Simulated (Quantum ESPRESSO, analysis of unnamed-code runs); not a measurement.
# Sn_Li in LiF (Fm-3m): configuration coordinates (+2/+1) (Quantum ESPRESSO), part 2 of 2

How strongly does a change of charge (+2/+1) at Sn_Li couple to the lattice of LiF (Fm-3m)? Model: a cell of 64 host atoms with 1 Li taken out and 1 Sn put in.

Quantum ESPRESSO 7.5; Quantum ESPRESSO plane-wave DFT, PBE, GBRV 1.5 PBE potentials; two charge states of a defect supercell and the line between their minima.

So far: The structure; Relaxation at charge +2.

## 3. Relaxation at charge +1

Level of this step: Quantum ESPRESSO plane-wave DFT, PBE, GBRV 1.5 PBE potentials; relaxation of all atoms of a defect supercell at fixed charge in a uniform background (Quantum ESPRESSO).

The state with one electron more starts from the ideal cell with other random displacements.

Contents of pw.in:

```
&CONTROL
  calculation = 'relax'
  prefix = 'pwscf'
  outdir = './tmp'
  pseudo_dir = './pseudo'
  tprnfor = .true.
  disk_io = 'low'
  nstep = 90
  forc_conv_thr = 0.00047
  etot_conv_thr = 0.0001
/
&SYSTEM
  ibrav = 0
  A = 8.13043339
  nat = 64
  ntyp = 3
  ecutwfc = 45
  ecutrho = 360
  nbnd = 173
  occupations = 'smearing'
  smearing = 'fd'
  degauss = 0.00073499
  tot_charge = 1
  nosym = .true.
/
&ELECTRONS
  conv_thr = 6d-08
  electron_maxstep = 100
  mixing_beta = 0.5
/
&IONS
  ion_dynamics = 'bfgs'
/
ATOMIC_SPECIES
Li     6.9400 li_pbe_v1.4.uspp.F.UPF
F     18.9984 f_pbe_v1.4.uspp.F.UPF
Sn   118.7100 sn_pbe_v1.4.uspp.F.UPF
CELL_PARAMETERS alat
   0.9999999994    0.0000000000    0.0000000000
   0.0000000000    0.9999999994    0.0000000000
   0.0000000000    0.0000000000    0.9999999994
ATOMIC_POSITIONS alat
Li    -0.0038134666    0.0007427731   -0.0021225827
Li    -0.0006541521    0.2506606607    0.2492194566
[... 28 atom lines left out ...]
F      0.2506236934    0.4977614371    0.5007308390
[... 21 atom lines left out ...]
F      0.4956186659    0.4977459612    0.2519751382
[... 3 atom lines left out ...]
Sn     0.4998651264    0.4948775030    0.5003577340
[... 3 atom lines left out ...]
F      0.5019348504    0.5003194111    0.7474823475
F      0.5014563773    0.7522717776    0.4977077489
F      0.7480684037    0.5005360175    0.5008660781
F      0.7460839777    0.7492628177    0.7515490546
K_POINTS gamma
```

The run is started by

```bash
OMP_NUM_THREADS=1 mpirun -n 4 pw.x -in pw.in > pw.out
```

The log of the run:

```text
[shortened: banners, details of potentials and solvers, and blank lines are left out]
[banner, memory and clock lines left out]
     gamma-point specific algorithms are used
     one sub-group per band group will be used
     bravais-lattice index     =            0
     lattice parameter (alat)  =      15.3643  a.u.
     unit-cell volume          =    3626.9176 (a.u.)^3
     number of atoms/cell      =           64
     number of atomic types    =            3
     number of electrons       =       330.00
     number of Kohn-Sham states=          173
     kinetic-energy cutoff     =      45.0000  Ry
     charge density cutoff     =     360.0000  Ry
     scf convergence threshold =      6.0E-08
     mixing beta               =       0.5000
     number of iterations used =            8  plain     mixing
     energy convergence thresh.=      1.0E-04
     force convergence thresh. =      4.7E-04
     Exchange-correlation=  SLA  PW   PBX  PBC
                           (   1   4   3   4   0   0   0)
     nstep                     =           90
     crystal axes: (cart. coord. in units of alat)
               a(1) = (   1.000000   0.000000   0.000000 )
               a(2) = (   0.000000   1.000000   0.000000 )
               a(3) = (   0.000000   0.000000   1.000000 )
     PseudoPot. # 1 for Li read from file:
     li_pbe_v1.4.uspp.F.UPF
     Pseudo is Ultrasoft, Zval =  3.0
     PseudoPot. # 2 for F  read from file:
     f_pbe_v1.4.uspp.F.UPF
     Pseudo is Ultrasoft, Zval =  7.0
     PseudoPot. # 3 for Sn read from file:
     sn_pbe_v1.4.uspp.F.UPF
     Pseudo is Ultrasoft + core correction, Zval = 14.0
[...]
iteration # 10     ecut=    45.00 Ry     beta= 0.50
[...]
k = 0.0000 0.0000 0.0000 (  9307 PWs)   bands (ev):
   -40.0806 -40.0640 -40.0016 -40.0006 -39.9752 -39.9252 -39.8945 -39.8903
[...]
the Fermi energy is     9.0858 ev
!    total energy              =   -2172.15281696 Ry
     estimated scf accuracy    <       0.00000001 Ry
[...]
convergence has been achieved in  10 iterations
     Forces acting on atoms (cartesian axes, Ry/au):
     atom    1 type  1   force =     0.00352174   -0.00168952    0.00410868
[...]
Total force =     0.421883     Total SCF correction =     0.000164
[...]
number of scf cycles    =   1
     number of bfgs steps    =   0
     energy             new  =   -2172.1528169624 Ry
     new trust radius        =       0.1792033141 bohr
[...]
ATOMIC_POSITIONS (alat)
Li              -0.0035842509        0.0006328091       -0.0018551650
[...]
Self-consistent Calculation
[...]
k = 0.0000 0.0000 0.0000 (  9307 PWs)   bands (ev):
   -39.6418 -39.6312 -39.6293 -39.6265 -39.6245 -39.6234 -39.6214 -39.6151
[...]
the Fermi energy is     5.9531 ev
!    total energy              =   -2172.42015741 Ry
[...]
convergence has been achieved in   5 iterations
     Forces acting on atoms (cartesian axes, Ry/au):
     atom    1 type  1   force =     0.00007303    0.00000417   -0.00006175
[...]
Total force =     0.001447     Total SCF correction =     0.000033
[...]
bfgs converged in  17 scf cycles and  16 bfgs steps
[...]
End of BFGS Geometry Optimization
     Final energy             =   -2172.4201574078 Ry
[...]
ATOMIC_POSITIONS (alat)
Li              -0.0006334080       -0.0003077518        0.0001887978
```

Step by step:

```csv
step,energy less that of the first step (eV)
0,0.0000
1,-1.8854
2,-3.0027
3,-3.2798
4,-3.4222
5,-3.5525
6,-3.6003
7,-3.6138
8,-3.6199
9,-3.6253
10,-3.6311
11,-3.6337
12,-3.6352
13,-3.6366
14,-3.6371
15,-3.6373
16,-3.6374
```

The atoms that moved most (Å):

```csv
atom,dx,dy,dz,length
F53,0.024,0.020,-0.247,0.249
F61,-0.017,0.003,0.244,0.245
F63,0.240,-0.002,0.002,0.240
F31,-0.235,0.024,0.002,0.236
F46,-0.015,-0.212,0.009,0.213
F62,-0.015,0.199,0.016,0.200
Li34,0.019,-0.141,-0.137,0.197
Li51,0.144,0.007,-0.123,0.189
```

Levels next to the filling edge at the end (bands from 1, the run's own zero):

```csv
spin,band,energy (eV),filled by count
both,161,1.110,yes
both,162,1.250,yes
both,163,1.250,yes
both,164,1.251,yes
both,165,4.272,yes
both,166,9.061,no
both,167,9.070,no
both,168,9.079,no
both,169,10.585,no
both,170,11.823,no
```

From the first step to the last the energy fell by 3.637 eV, and the largest move was 0.25 Å (F53 and 1 other atom alike).

## 4. Single points along the line

The straight line between the two minima reduces the change of structure to one coordinate; points past both ends test how harmonic the wells are.

R(λ) = R₀ + λ (R₁ − R₀), centre of mass held: λ = 0 is the minimum of charge +1, λ = 1 that of charge +2. One of the runs, charge +2 at λ = 0:

Contents of pw.in:

```
&CONTROL
  calculation = 'scf'
  prefix = 'pwscf'
  outdir = './tmp'
  pseudo_dir = './pseudo'
  tprnfor = .true.
  disk_io = 'low'
/
&SYSTEM
  ibrav = 0
  A = 8.13043339
  nat = 64
  ntyp = 3
  ecutwfc = 45
  ecutrho = 360
  nbnd = 173
  occupations = 'smearing'
  smearing = 'fd'
  degauss = 0.00073499
  nspin = 2
  starting_magnetization(1) = 0.1667
  starting_magnetization(2) = 0.0714
  starting_magnetization(3) = 0.0357
  tot_magnetization = 1
  tot_charge = 2
  nosym = .true.
/
&ELECTRONS
  conv_thr = 6d-08
  electron_maxstep = 100
  mixing_beta = 0.3
  startingpot = 'file'
  startingwfc = 'file'
/
ATOMIC_SPECIES
Li     6.9400 li_pbe_v1.4.uspp.F.UPF
F     18.9984 f_pbe_v1.4.uspp.F.UPF
Sn   118.7100 sn_pbe_v1.4.uspp.F.UPF
CELL_PARAMETERS alat
   0.9999999994    0.0000000000    0.0000000000
   0.0000000000    0.9999999994    0.0000000000
   0.0000000000    0.0000000000    0.9999999994
ATOMIC_POSITIONS alat
Li    -0.0006334080   -0.0003077518    0.0001887978
Li    -0.0003558129    0.2471690031    0.2473494215
[... 28 atom lines left out ...]
F      0.2217266030    0.5007703911    0.5009212861
[... 21 atom lines left out ...]
F      0.4985389073    0.5001745837    0.2215931147
[... 3 atom lines left out ...]
Sn     0.4995867875    0.4989229769    0.4995724042
[... 3 atom lines left out ...]
F      0.4998552989    0.5006694393    0.7775229709
F      0.4996025696    0.7767396237    0.4996192790
F      0.7776313409    0.5003429133    0.5011290895
F      0.7481758700    0.7482549879    0.7486283177
K_POINTS gamma
```

The log of the run:

```text
[shortened: banners, details of potentials and solvers, and blank lines are left out]
[banner, memory and clock lines left out]
     gamma-point specific algorithms are used
     one sub-group per band group will be used
     bravais-lattice index     =            0
     lattice parameter (alat)  =      15.3643  a.u.
     unit-cell volume          =    3626.9176 (a.u.)^3
     number of atoms/cell      =           64
     number of atomic types    =            3
     number of electrons       =       329.00 (up: 165.00, down: 164.00)
     number of Kohn-Sham states=          173
     kinetic-energy cutoff     =      45.0000  Ry
     charge density cutoff     =     360.0000  Ry
     scf convergence threshold =      6.0E-08
     mixing beta               =       0.3000
     number of iterations used =            8  plain     mixing
     Exchange-correlation=  SLA  PW   PBX  PBC
                           (   1   4   3   4   0   0   0)
     crystal axes: (cart. coord. in units of alat)
[...]
total energy              =   -2174.56158969 Ry
     estimated scf accuracy    <      24.54602861 Ry
     total magnetization       =     1.00 Bohr mag/cell
[...]
iteration # 12     ecut=    45.00 Ry     beta= 0.30
[...]
k = 0.0000 0.0000 0.0000 (  9307 PWs)   bands (ev):
   -39.7141 -39.7046 -39.7043 -39.7015 -39.6992 -39.6978 -39.6945 -39.6887
[...]
k = 0.0000 0.0000 0.0000 (  9307 PWs)   bands (ev):
   -39.7142 -39.7048 -39.7045 -39.7017 -39.6994 -39.6980 -39.6947 -39.6889
[...]
the spin up/dw Fermi energies are     6.1406    2.0375 ev
!    total energy              =   -2172.68680678 Ry
     estimated scf accuracy    <       0.00000002 Ry
[...]
total magnetization       =     1.00 Bohr mag/cell
     absolute magnetization    =     1.07 Bohr mag/cell
     convergence has been achieved in  12 iterations
     Forces acting on atoms (cartesian axes, Ry/au):
     atom    1 type  1   force =     0.00007857   -0.00000999   -0.00007257
[...]
Total force =     0.200121     Total SCF correction =     0.000367
```

Energies over each state's relaxed minimum (eV):

```csv
λ,Q (amu½ Å),charge +2,charge +1
-0.4,-0.626,1.8504,0.1717
0,0.000,0.9673,0.0000
0.5,0.782,0.2496,0.2761
1,1.565,0.0000,1.1108
1.4,2.191,0.1760,2.1869
```

## 5. Configuration-coordinate diagram

Each curve is fitted by a parabola E = ½ Ω² Q² through its minimum; S = relaxation energy / ħΩ.

ΔQ = 1.565 amu½ Å, ΔR = 0.375 Å, modal mass 17.4 amu.

```csv
state,ħΩ (meV),relaxation energy (eV),S,largest miss (meV)
charge +2,57.0,0.967,16.98,24.0
charge +1,61.7,1.111,18.01,6.6
```

## 6. Outcome

* ΔQ: 1.56 amu½ Å
* relaxation energy of charge plus 2: 0.97 eV
* relaxation energy of charge plus 1: 1.11 eV
* Huang–Rhys factor of charge plus 1: 18.0

**Reading.** The change of charge moves the atoms by ΔQ = 1.56 amu½ Å, and the cell's lattice takes up 0.97 eV (charge +2) and 1.11 eV (charge +1). From the minimum of charge +1 to that of charge +2 the largest moves are 0.12 to 0.14 Å, by 6 F atoms, 2.3 Å from the defect's centre. These are differences at fixed charge from uncorrected cell energies; ions beyond the cell can't answer, so in an ionic host they are too small. No level is placed here, since that needs the host's edges and a correction. Limits: one start from small random displacements, which can miss a deeper distorted minimum; one cell of 64 atoms at the zone centre, images 8.1 Å apart; that one point can miss the host's band edges, so a level near an edge may be bound by the sampling alone; PBE makes the gap too small and tends to spread out bound carriers.

[Logs are printed without paths, hosts, clocks, repeated set-up lines and the standing remarks that a program may print on its own settings, such as how far it seeks lower states.]

[Hosts, paths, dates, database ids (printed as entryN), source tags and the programs' standing remarks are cut or masked in the printed files.]
